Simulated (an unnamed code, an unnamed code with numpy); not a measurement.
## Ga4SbAs3 (ordered alloy, x = 0.25, cubic ordering, run in its primitive cell, cell built by hand): Seebeck coefficient, 300 K against p-type doping, fitted and tested on a withheld row

The structure was built from a prototype and need not be the compound's stable phase.

System: Ga4SbAs3 (ordered alloy, x = 0.25, cubic ordering, run in its primitive cell, cell built by hand), 1 Sb, 3 As and 4 Ga in the cell, space group P-43m. Cell as run: a = 5.787, b = 5.787, c = 5.787 Å, angles 90.0, 90.0, 90.0°, 8 atoms.

Method: DFT r2SCAN, scalar-relativistic, plane waves, PAW; PAW set soft_1 (unnamed code). Settings shared by all rows: cutoff 500 eV. The valence top is 3-fold degenerate, so holes have several branches whose masses depend on direction. Spin–orbit coupling, left out here, would split a branch off, which lowers the hole density of states and the p-type Seebeck coefficient. Semilocal functionals usually give gaps that are too small, and light masses that are too light along with them. Spin–orbit coupling is left out, which can shift and split bands of the heavier elements.

Boltzmann transport in rigid bands with a constant relaxation time, without phonon drag. Mean of the diagonal.

Results; the value marked ? is withheld:

```
p-type doping (cm⁻³)  Seebeck coefficient, 300 K (μV/K)
            1.000e17                              697.8
            1.000e18                              500.6
            3.000e18                                  ?
            1.000e19                              310.4
            3.000e19                              228.3
            1.000e20                              142.6
            3.000e20                               67.9
            1.000e21                               45.5
```

Choose a law, fit it, and give the withheld Seebeck coefficient, 300 K (p-type doping = 3.000e18 cm⁻³).

**Law.** For a non-degenerate semiconductor the Seebeck coefficient moves by (k/e) ln 10 = 198 μV/K for each decade of carriers, a straight line in log10 n. Only rows with |S| over 200 μV/K (a picked bound, near the onset of degeneracy) and past any maximum of |S| are used. In symbols, S = c0 + c1 log10 n, with Seebeck coefficient, 300 K in μV/K.

**Fit.** Least squares on 4 rows: the means are 18.3693 for log10 n and 434.275 for the value; the sums about the means are Sxx = 3.63615 and Sxy = -691.625. So c1 = Sxy/Sxx = -190.208 and c0 = 434.275 − c1 × 18.3693 = 3928.26.

```csv
p-type doping (cm⁻³),log10 n,computed,fit,computed − fit
1.000e17,17,697.8,694.72,3.08
1.000e18,18,500.6,504.52,-3.92
1.000e19,19,310.4,314.31,-3.91
3.000e19,19.477,228.3,223.58,4.72
```

The slope is -190 μV/K a decade, 96 % of the non-degenerate 198.

**Prediction.** At p-type doping = 3.000e18 cm⁻³, log10 n = 18.477, so the law predicts 413.79 μV/K. The computed value is 407.9 μV/K, 5.89 below the prediction (1.4 % of it). The row lies between fitted rows, so this is an interpolation. The miss is 1.5 times the rms residual of the fit, 3.95.

Measured cost of this study's runs, whether or not they are used above (unnamed code, r2SCAN, Ga4SbAs3, 8 atoms, cutoff 500 eV), all on 4 threads of Intel Xeon at 2.50GHz (Skylake/Cascade Lake), shared host:

| run | k-mesh | dense mesh | runs | wall time |
| --- | --- | --- | --- | --- |
| SCF | 4×4×4 | – | 1 | 14 s |
| cell relaxation | 4×4×4 | – | 1 | 61 s |
| cell relaxation | 6×6×6 | – | 2 | 69 s to 2.2 min each |
| SCF, dense-mesh levels and bands, from a saved state | 6×6×6 | 8×8×8 | 1 | 73 s |
| SCF and states at listed k-points, from a saved state | 6×6×6 | – | 1 | 3 min |

Each time is that of one step. Some steps read the files of earlier runs, which need not all be listed here.

[Launcher and loader lines and one remark on files are left out of these logs.]

[Logs are printed without paths, hosts, clocks, repeated set-up lines and the standing remarks that a program may print on its own settings, such as how far it seeks lower states.]

[Hosts, paths, dates, database ids (printed as entryN), source tags and the programs' standing remarks are cut or masked in the printed files.]
